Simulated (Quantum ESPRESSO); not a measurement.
# puckered GeSe, 1 layer: a series in strain along the second axis, part 2 of 6

Aim: how the results for puckered GeSe, 1 layer change with strain along the second axis.

Quantum ESPRESSO 7.5; plane-wave DFT, PBE, GBRV ultrasoft pseudopotentials.

So far. Step 2 (Variable-cell relaxation of the reference):  The last row is no step: it is a fresh SCF in the final cell with a new plane-wave basis, -0 meV from the row before.

**3. Relaxation with pw.x, -4 %**

Contents of m0.relax.in:

```
&control
  prefix = 'm0.relax'
  outdir = './out'
  pseudo_dir = './pseudo'
  nstep = 40
  forc_conv_thr = 0.0003
  calculation = 'relax'
  tstress = .true.
/
&system
  ibrav = 0
  nat = 4
  ntyp = 2
  ecutwfc = 50
  ecutrho = 250
  occupations = 'smearing'
  smearing = 'fd'
  degauss = 0.002
/
&electrons
  conv_thr = 1e-09
  mixing_beta = 0.4
  electron_maxstep = 120
  mixing_mode = 'plain'
/
&ions
/
ATOMIC_SPECIES
  Ge  72.6300  ge_pbe_v1.4.uspp.F.UPF
  Se  78.9710  se_pbe_v1.uspp.F.UPF
CELL_PARAMETERS angstrom
  4.28678901100000 0.00000000000000 0.00000000000000
  0.00000000000000 3.81248989920000 0.00000000000000
  0.00000000000000 0.00000000000000 17.59600000000000
ATOMIC_POSITIONS crystal
  Ge  0.043850895600 0.000000000000 0.431073223400
  Se  0.456149104400 0.500000000000 0.426184192800
  Se  0.956149104400 0.000000000000 0.573815807200
  Ge  0.543850895600 0.500000000000 0.568926776600
K_POINTS automatic
  8 8 1 0 0 0
```

Launch:

```console
$ OMP_NUM_THREADS=1 mpirun -n 4 pw.x -nk 4 -in m0.relax.in > m0.relax.out
```

Log:

```text
[banner, memory and clock lines left out]
Program PWSCF v.7.5 starts
[citation notice left out]

[...]
Message from routine setup:
[...]
bravais-lattice index     =            0
     lattice parameter (alat)  =       8.1009  a.u.
     unit-cell volume          =    1940.6685 (a.u.)^3
     number of atoms/cell      =            4
     number of atomic types    =            2
     number of electrons       =        40.00
     number of Kohn-Sham states=           24
     kinetic-energy cutoff     =      50.0000  Ry
     charge density cutoff     =     250.0000  Ry
     scf convergence threshold =      1.0E-09
     mixing beta               =       0.4000
     number of iterations used =            8  plain     mixing
     energy convergence thresh.=      1.0E-04
     force convergence thresh. =      3.0E-04
     Exchange-correlation= SLA  PW   PBE  PBE
                           (   1   4   3   4   0   0   0)
     nstep                     =           40

[...]
PseudoPot. # 1 for Ge read from file:
     ./pseudo/ge_pbe_v1.4.uspp.F.UPF
     Pseudo is Ultrasoft + core correction, Zval = 14.0
     Generated by new atomic code, or converted to UPF format
     Using radial grid of  873 points,  6 beta functions with:
                l(1) =   0
                l(2) =   0
                l(3) =   1
                l(4) =   1
                l(5) =   2
                l(6) =   2
     Q(r) pseudized with  8 coefficients,  rinner =    1.400   1.400   1.400
                                                       1.400   1.400

     PseudoPot. # 2 for Se read from file:
     ./pseudo/se_pbe_v1.uspp.F.UPF
     Pseudo is Ultrasoft + core correction, Zval =  6.0
     Generated by new atomic code, or converted to UPF format
     Using radial grid of  877 points,  6 beta functions with:
                l(1) =   0
                l(2) =   0
                l(3) =   1
                l(4) =   1
                l(5) =   2
                l(6) =   2
     Q(r) pseudized with  8 coefficients,  rinner =    1.300   1.300   1.300
                                                       1.300   1.300

     atomic species   valence    mass     pseudopotential
     Ge               14.00    72.63000     Ge( 1.00)
     Se                6.00    78.97100     Se( 1.00)

      4 Sym. Ops. (no inversion) found ( 2 have fractional translation)

[...]
number of k points=    25  Fermi-Dirac smearing, width (Ry)=  0.0020
[...]
Dense  grid:   129515 G-vectors     FFT dimensions: (  48,  40, 180)

     Smooth grid:    92729 G-vectors     FFT dimensions: (  40,  36, 150)

     Initial potential from superposition of free atoms

     starting charge      39.9981, renormalised to      40.0000

     negative rho (up, down):  2.149E-04 0.000E+00
     Starting wfcs are   26 randomized atomic wfcs

     per-process dynamical memory:   117.7 Mb

     Self-consistent Calculation

     iteration #  1     ecut=    50.00 Ry     beta= 0.40
     Davidson diagonalization with overlap
     ethr =  1.00E-02,  avg # of iterations =  2.3

     Threshold (ethr) on eigenvalues was too large:
     Diagonalizing with lowered threshold

     Davidson diagonalization with overlap
     ethr =  1.75E-04,  avg # of iterations =  2.8

     negative rho (up, down):  2.280E-04 0.000E+00

     total energy              =    -514.55134425 Ry
     estimated scf accuracy    <       0.06853598 Ry

     iteration #  2     ecut=    50.00 Ry     beta= 0.40
[...]
negative rho (up, down):  2.738E-04 0.000E+00

[...]
total energy              =    -514.56118476 Ry
     estimated scf accuracy    <       0.00866355 Ry

     iteration #  3     ecut=    50.00 Ry     beta= 0.40
[...]
negative rho (up, down):  3.340E-04 0.000E+00

[...]
total energy              =    -514.56131161 Ry
     estimated scf accuracy    <       0.00238682 Ry

     iteration #  4     ecut=    50.00 Ry     beta= 0.40
[...]
negative rho (up, down):  3.528E-04 0.000E+00

[...]
total energy              =    -514.56147384 Ry
     estimated scf accuracy    <       0.00006798 Ry

     iteration #  5     ecut=    50.00 Ry     beta= 0.40
[...]
negative rho (up, down):  3.641E-04 0.000E+00

[...]
total energy              =    -514.56152811 Ry
     estimated scf accuracy    <       0.00001061 Ry

     iteration #  6     ecut=    50.00 Ry     beta= 0.40
[...]
negative rho (up, down):  3.718E-04 0.000E+00

[...]
total energy              =    -514.56152993 Ry
     estimated scf accuracy    <       0.00000078 Ry

     iteration #  7     ecut=    50.00 Ry     beta= 0.40
[...]
negative rho (up, down):  3.763E-04 0.000E+00

[...]
total energy              =    -514.56153019 Ry
     estimated scf accuracy    <       0.00000015 Ry

     iteration #  8     ecut=    50.00 Ry     beta= 0.40
[...]
negative rho (up, down):  3.793E-04 0.000E+00

[...]
total energy              =    -514.56153024 Ry
     estimated scf accuracy    <       0.00000002 Ry

     iteration #  9     ecut=    50.00 Ry     beta= 0.40
[...]
negative rho (up, down):  3.812E-04 0.000E+00

[...]
total energy              =    -514.56153025 Ry
     estimated scf accuracy    <          1.5E-09 Ry

     iteration # 10     ecut=    50.00 Ry     beta= 0.40
[...]
negative rho (up, down):  3.841E-04 0.000E+00

[...]
End of self-consistent calculation

          k = 0.0000 0.0000 0.0000 ( 11597 PWs)   bands (ev):

   -25.2401 -25.2316 -25.2307 -25.2292 -25.2171 -25.2092 -25.2040 -25.2002
   -25.1986 -25.1922 -15.0527 -13.6538  -8.0284  -6.5954  -4.7666  -4.4454
    -3.7756  -2.7989  -2.4311  -1.4779   0.8179   2.1376   2.9742   3.1469

          k = 0.0000 0.1406 0.0000 ( 11532 PWs)   bands (ev):

   -25.2390 -25.2323 -25.2299 -25.2298 -25.2166 -25.2094 -25.2043 -25.2009
   -25.1980 -25.1920 -14.9430 -13.5971  -8.2464  -6.8317  -4.7750  -4.3638
    -3.8037  -2.8807  -2.1881  -1.5034   0.8372   2.6034   2.6984   3.1342

[...]
the Fermi energy is    -0.0162 ev

!    total energy              =    -514.56153025 Ry
     estimated scf accuracy    <          5.7E-10 Ry
     smearing contrib. (-TS)   =      -0.00000000 Ry
     internal energy E=F+TS    =    -514.56153025 Ry

     The total energy is F=E-TS. E is the sum of the following terms:
     one-electron contribution =   -1319.35143794 Ry
     hartree contribution      =     679.63348436 Ry
     xc contribution           =    -175.84503549 Ry
     ewald contribution        =     301.00145881 Ry

     convergence has been achieved in  10 iterations

     negative rho (up, down):  3.841E-04 0.000E+00

     Forces acting on atoms (cartesian axes, Ry/au):

     atom    1 type  1   force =    -0.00371392    0.00000000   -0.00333745
     atom    2 type  2   force =     0.00371392    0.00000000   -0.00357514
     atom    3 type  2   force =     0.00371392    0.00000000    0.00357514
     atom    4 type  1   force =    -0.00371392   -0.00000000    0.00333745

     Total force =     0.010150     Total SCF correction =     0.000097

     Computing stress (Cartesian axis) and pressure

     negative rho (up, down):  3.841E-04 0.000E+00
          total   stress  (Ry/bohr**3)                   (kbar)     P=        7.81
   0.00005270   0.00000000   0.00000000            7.75        0.00        0.00
   0.00000000   0.00009056   0.00000000            0.00       13.32        0.00
   0.00000000   0.00000000   0.00001603            0.00        0.00        2.36

     BFGS Geometry Optimization
     Energy error            =      1.0E-04 Ry
     Gradient error          =      3.7E-03 Ry/Bohr

     number of scf cycles    =   1
     number of bfgs steps    =   0

     energy             new  =    -514.5615302523 Ry

     new trust radius        =       0.0051550737 bohr
     new conv_thr            =       0.0000000010 Ry

ATOMIC_POSITIONS (crystal)
Ge               0.0433924358        0.0000000000        0.4309728538
Se               0.4566075642        0.5000000000        0.4260766751
Se               0.9566075642        0.0000000000        0.5739233249
Ge               0.5433924358        0.5000000000        0.5690271462

[...]
NEW-OLD atomic charge density approx. for the potential

     negative rho (up, down):  3.832E-04 0.000E+00

     per-process dynamical memory:   124.8 Mb

[...]
!    total energy              =    -514.56162407 Ry
[...]
Total force =     0.008208     Total SCF correction =     0.000131
[...]
number of bfgs steps    =   1
[...]
energy             new  =    -514.5616240725 Ry
[...]
WARNING: bfgs curvature condition failed, Theta= 0.990
     new trust radius        =       0.0056705811 bohr
[...]
!    total energy              =    -514.56170402 Ry
[...]
Total force =     0.006237     Total SCF correction =     0.000004
[...]
number of bfgs steps    =   2
[...]
energy             new  =    -514.5617040179 Ry
[...]
new trust radius        =       0.0085058716 bohr
[...]
!    total energy              =    -514.56178172 Ry
[...]
Total force =     0.003332     Total SCF correction =     0.000005
[...]
number of bfgs steps    =   3
[...]
energy             new  =    -514.5617817191 Ry
[...]
new trust radius        =       0.0097705772 bohr
[...]
!    total energy              =    -514.56181330 Ry
[...]
Total force =     0.001103     Total SCF correction =     0.000008
[...]
number of bfgs steps    =   4
[...]
energy             new  =    -514.5618133031 Ry
[...]
new trust radius        =       0.0007760199 bohr
[...]
!    total energy              =    -514.56181457 Ry
[...]
Total force =     0.001046     Total SCF correction =     0.000004
[...]
number of bfgs steps    =   5
[...]
energy             new  =    -514.5618145748 Ry
[...]
WARNING: bfgs curvature condition failed, Theta= 0.937
     new trust radius        =       0.0008536219 bohr
[...]
!    total energy              =    -514.56181590 Ry
[...]
Total force =     0.000975     Total SCF correction =     0.000006
[...]
number of bfgs steps    =   6
[...]
energy             new  =    -514.5618159004 Ry
[...]
new trust radius        =       0.0012804328 bohr
[...]
!    total energy              =    -514.56181767 Ry
[...]
Total force =     0.000865     Total SCF correction =     0.000001
[...]
number of bfgs steps    =   7
[...]
energy             new  =    -514.5618176728 Ry
[...]
new trust radius        =       0.0019206492 bohr
[...]
!    total energy              =    -514.56181991 Ry
[...]
Total force =     0.000727     Total SCF correction =     0.000004
[...]
number of bfgs steps    =   8
[...]
energy             new  =    -514.5618199089 Ry
[...]
new trust radius        =       0.0028809738 bohr
[...]
Self-consistent Calculation

     iteration #  1     ecut=    50.00 Ry     beta= 0.40
     Davidson diagonalization with overlap
     ethr =  1.00E-06,  avg # of iterations =  2.0

     Threshold (ethr) on eigenvalues was too large:
     Diagonalizing with lowered threshold

     Davidson diagonalization with overlap
     ethr =  3.80E-10,  avg # of iterations =  6.6

     negative rho (up, down):  3.837E-04 0.000E+00

     total energy              =    -514.56182239 Ry
     estimated scf accuracy    <       0.00000013 Ry

[...]
iteration #  6     ecut=    50.00 Ry     beta= 0.40
```

Run time: 9.5 min. Hardware: 4 MPI ranks of Arm Neoverse N1, shared host; peak memory 0.96 GiB; 38 min of CPU time.

Relaxation path:

```csv
step,energy less that of the first step (eV),largest force (eV/Å)
1,0.0000,0.1325
2,-0.0013,0.1086
3,-0.0024,0.0838
4,-0.0034,0.0470
5,-0.0039,0.0187
6,-0.0039,0.0183
7,-0.0039,0.0171
8,-0.0039,0.0150
9,-0.0039,0.0119
10,-0.0040,0.0079
```

The atoms that moved most (Å):

```csv
atom,dx,dy,dz,length
Se2,0.013,0.000,-0.012,0.018
Se3,0.013,0.000,0.012,0.018
Ge4,-0.013,0.000,0.005,0.014
Ge1,-0.013,0.000,-0.005,0.014
```

Final coordinates:

```xyz
4
Lattice="4.2868 0.0000 0.0000 0.0000 3.8125 0.0000 0.0000 0.0000 17.5960" Properties=species:S:1:pos:R:3
Ge    0.1750    0.0000    7.5803
Se    1.9684    1.9062    7.4868
Se    4.1118    0.0000   10.1092
Ge    2.3184    1.9062   10.0157
```

Read from the output:

* free energy: -7000.9702 eV
* Fermi energy: -0.0325 eV

**4. Self-consistent run, -4 %**

The self-consistent run of this member.

Contents of m0.scf.in:

```
&control
  prefix = 'm0.scf'
  outdir = './out'
  pseudo_dir = './pseudo'
  calculation = 'scf'
  tprnfor = .true.
/
&system
  ibrav = 0
  nat = 4
  ntyp = 2
  ecutwfc = 40
  ecutrho = 200
  occupations = 'smearing'
  smearing = 'fd'
  degauss = 0.002
  nbnd = 24
/
&electrons
  conv_thr = 1e-09
  mixing_beta = 0.4
  electron_maxstep = 120
  mixing_mode = 'plain'
/
ATOMIC_SPECIES
  Ge  72.6300  ge_pbe_v1.4.uspp.F.UPF
  Se  78.9710  se_pbe_v1.uspp.F.UPF
CELL_PARAMETERS angstrom
  4.28678901100000 0.00000000000000 0.00000000000000
  0.00000000000000 3.81248989920000 0.00000000000000
  0.00000000000000 0.00000000000000 17.59600000000000
ATOMIC_POSITIONS crystal
  Ge  0.040831940000 0.000000000000 0.430798521400
  Se  0.459168060000 0.500000000000 0.425482102400
  Se  0.959168060000 0.000000000000 0.574517897600
  Ge  0.540831940000 0.500000000000 0.569201478600
K_POINTS automatic
  8 8 1 0 0 0
```

Launch:

```console
$ OMP_NUM_THREADS=1 mpirun -n 4 pw.x -nk 4 -in m0.scf.in > m0.scf.out
```

Log:

```text
[banner, memory and clock lines left out]
Program PWSCF v.7.5 starts
[citation notice left out]

[...]
Message from routine setup:
[...]
bravais-lattice index     =            0
     lattice parameter (alat)  =       8.1009  a.u.
     unit-cell volume          =    1940.6685 (a.u.)^3
     number of atoms/cell      =            4
     number of atomic types    =            2
     number of electrons       =        40.00
     number of Kohn-Sham states=           24
     kinetic-energy cutoff     =      40.0000  Ry
     charge density cutoff     =     200.0000  Ry
     scf convergence threshold =      1.0E-09
     mixing beta               =       0.4000
     number of iterations used =            8  plain     mixing
     Exchange-correlation= SLA  PW   PBE  PBE
                           (   1   4   3   4   0   0   0)

[...]
PseudoPot. # 1 for Ge read from file:
     ./pseudo/ge_pbe_v1.4.uspp.F.UPF
     Pseudo is Ultrasoft + core correction, Zval = 14.0
     Generated by new atomic code, or converted to UPF format
     Using radial grid of  873 points,  6 beta functions with:
                l(1) =   0
                l(2) =   0
                l(3) =   1
                l(4) =   1
                l(5) =   2
                l(6) =   2
     Q(r) pseudized with  8 coefficients,  rinner =    1.400   1.400   1.400
                                                       1.400   1.400

     PseudoPot. # 2 for Se read from file:
     ./pseudo/se_pbe_v1.uspp.F.UPF
     Pseudo is Ultrasoft + core correction, Zval =  6.0
     Generated by new atomic code, or converted to UPF format
     Using radial grid of  877 points,  6 beta functions with:
                l(1) =   0
                l(2) =   0
                l(3) =   1
                l(4) =   1
                l(5) =   2
                l(6) =   2
     Q(r) pseudized with  8 coefficients,  rinner =    1.300   1.300   1.300
                                                       1.300   1.300

     atomic species   valence    mass     pseudopotential
     Ge               14.00    72.63000     Ge( 1.00)
     Se                6.00    78.97100     Se( 1.00)

      4 Sym. Ops. (no inversion) found ( 2 have fractional translation)

[...]
number of k points=    25  Fermi-Dirac smearing, width (Ry)=  0.0020
[...]
Dense  grid:    92729 G-vectors     FFT dimensions: (  40,  36, 150)

     Smooth grid:    66385 G-vectors     FFT dimensions: (  36,  30, 135)

     Initial potential from superposition of free atoms

     starting charge      39.9981, renormalised to      40.0000

     negative rho (up, down):  2.961E-04 0.000E+00
     Starting wfcs are   26 randomized atomic wfcs

     per-process dynamical memory:    84.2 Mb

     Self-consistent Calculation

     iteration #  1     ecut=    40.00 Ry     beta= 0.40
     Davidson diagonalization with overlap
     ethr =  1.00E-02,  avg # of iterations =  2.3

     Threshold (ethr) on eigenvalues was too large:
     Diagonalizing with lowered threshold

     Davidson diagonalization with overlap
     ethr =  1.81E-04,  avg # of iterations =  3.0

     negative rho (up, down):  2.632E-04 0.000E+00

     total energy              =    -514.54989206 Ry
     estimated scf accuracy    <       0.07081768 Ry

     iteration #  2     ecut=    40.00 Ry     beta= 0.40
[...]
negative rho (up, down):  2.775E-04 0.000E+00

[...]
total energy              =    -514.56057512 Ry
     estimated scf accuracy    <       0.00850435 Ry

     iteration #  3     ecut=    40.00 Ry     beta= 0.40
[...]
negative rho (up, down):  3.500E-04 0.000E+00

[...]
total energy              =    -514.56070273 Ry
     estimated scf accuracy    <       0.00240293 Ry

     iteration #  4     ecut=    40.00 Ry     beta= 0.40
[...]
negative rho (up, down):  3.457E-04 0.000E+00

[...]
total energy              =    -514.56086114 Ry
     estimated scf accuracy    <       0.00006885 Ry

     iteration #  5     ecut=    40.00 Ry     beta= 0.40
[...]
negative rho (up, down):  3.466E-04 0.000E+00

[...]
total energy              =    -514.56091569 Ry
     estimated scf accuracy    <       0.00001022 Ry

     iteration #  6     ecut=    40.00 Ry     beta= 0.40
[...]
negative rho (up, down):  3.492E-04 0.000E+00

[...]
total energy              =    -514.56091742 Ry
     estimated scf accuracy    <       0.00000072 Ry

     iteration #  7     ecut=    40.00 Ry     beta= 0.40
[...]
negative rho (up, down):  3.517E-04 0.000E+00

[...]
total energy              =    -514.56091768 Ry
     estimated scf accuracy    <       0.00000013 Ry

     iteration #  8     ecut=    40.00 Ry     beta= 0.40
[...]
negative rho (up, down):  3.538E-04 0.000E+00

[...]
total energy              =    -514.56091772 Ry
     estimated scf accuracy    <       0.00000002 Ry

     iteration #  9     ecut=    40.00 Ry     beta= 0.40
[...]
negative rho (up, down):  3.552E-04 0.000E+00

[...]
total energy              =    -514.56091770 Ry
     estimated scf accuracy    <          1.4E-09 Ry

     iteration # 10     ecut=    40.00 Ry     beta= 0.40
[...]
negative rho (up, down):  3.576E-04 0.000E+00

[...]
End of self-consistent calculation

          k = 0.0000 0.0000 0.0000 (  8269 PWs)   bands (ev):

   -25.2487 -25.2403 -25.2400 -25.2382 -25.2275 -25.2199 -25.2153 -25.2118
   -25.2105 -25.2041 -14.9757 -13.6092  -7.9791  -6.6189  -4.7242  -4.4413
    -3.6887  -2.8413  -2.3686  -1.5085   0.8143   2.2625   3.0818   3.2004

          k = 0.0000 0.1406 0.0000 (  8285 PWs)   bands (ev):

   -25.2477 -25.2410 -25.2391 -25.2388 -25.2270 -25.2201 -25.2157 -25.2125
   -25.2099 -25.2039 -14.8669 -13.5524  -8.1950  -6.8495  -4.7275  -4.3475
    -3.7248  -2.8812  -2.1661  -1.5319   0.8310   2.6346   2.7993   3.1593

[...]
the Fermi energy is    -0.0325 ev

!    total energy              =    -514.56091770 Ry
     estimated scf accuracy    <          6.1E-10 Ry
     smearing contrib. (-TS)   =      -0.00000000 Ry
     internal energy E=F+TS    =    -514.56091770 Ry

     The total energy is F=E-TS. E is the sum of the following terms:
     one-electron contribution =   -1315.62009456 Ry
     hartree contribution      =     677.77331412 Ry
     xc contribution           =    -175.82675801 Ry
     ewald contribution        =     299.11262076 Ry

     convergence has been achieved in  10 iterations

     negative rho (up, down):  3.576E-04 0.000E+00

     Forces acting on atoms (cartesian axes, Ry/au):

     atom    1 type  1   force =     0.00011227    0.00000000    0.00032103
     atom    2 type  2   force =    -0.00011227    0.00000000   -0.00032479
     atom    3 type  2   force =    -0.00011227    0.00000000    0.00032479
     atom    4 type  1   force =     0.00011227    0.00000000   -0.00032103

     Total force =     0.000684     Total SCF correction =     0.000100
     SCF correction compared to forces is large: reduce conv_thr to get better values

[...]
```

Run time: 57 s. Hardware: 4 MPI ranks; peak memory 0.59 GiB.

Numbers from this step:

```
free energy                          : -7000.9579 eV
valence top, on the run's zero       : -0.4289 eV
conduction bottom, on the run's zero : 0.3639 eV
gap by band count                    : 0.7928 eV
```

(Continued in part 3 of 6.)

[Logs are printed without paths, hosts, clocks, repeated set-up lines and the standing remarks that a program may print on its own settings, such as how far it seeks lower states.]

[Hosts, paths, dates, database ids (printed as entryN), source tags and the programs' standing remarks are cut or masked in the printed files.]

[Maps of the electrostatic potential energy from the unnamed code leave out the sawtooth potential of an applied field or a dipole correction, so their vacuum need not be flat; planar profiles and work functions include it.]
